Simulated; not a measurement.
Entries from a set of simulations; values are calculated unless marked as measured.

### Stretching the linear Rh chain

The cell holds 1 atom: 1 Rh. Its edges and angles: a = 7.500 Å, b = 7.500 Å, c = 2.212 Å, α = 90.0°, β = 90.0°, γ = 90.0°. Vacuum lies along a and b. The structure's axis is c.

| Quantity | Value |
| --- | --- |
| method | DFT PBEsol, plane waves, PAW; relaxation of a chain's period (and 2 further levels or steps) |
| program | unnamed code |
| settings of one run | cutoff 420 eV, 1×1×31 k-mesh, Fermi-Dirac occupations, smearing width 0.05 eV, collinear spin, starting moments 1 μB |
| cost | 11 runs, 8.4 min in all on 4 threads of Intel Xeon Platinum 8375C at 2.90GHz (Ice Lake), shared host (the runs of this entry) |
| notes | The run is spin-polarised, with a total moment of 0.34 μB a cell (absolute 0.34). Values taken over the cell’s volume include its vacuum. No search over magnetic orders was made; another may lie lower. For the perfect chain only parallel moments were started; its antiparallel and spiral orders were not tested. The lead’s cell of one atom keeps the chain straight and evenly spaced; a zigzag or dimerised form may lie lower. |
| relaxed cell length | 2.212 Å |
| conductance at period × 0.88 | 4.53 G₀ |
| conductance at period × 1.0 | 4.87 G₀ |
| conductance at period × 1.13 | 4.88 G₀ |
| conductance at period × 1.3 | 2.86 G₀ |
| absolute moment at period × 0.88 | 0 μB |
| absolute moment at period × 1.0 | 0.252 μB |
| absolute moment at period × 1.3 | 2.07 μB |

In these runs no moment survives at the shortest period, and one is present from a factor of 0.92 on: longer bonds narrow the bands, which favours exchange splitting. The conductance goes from 4.53 G₀ at the shortest period to 2.86 G₀ at the longest, while the magnetic state changes too.

[Hosts, paths, dates, database ids (printed as entryN), source tags and the programs' standing remarks are cut or masked in the printed files.]
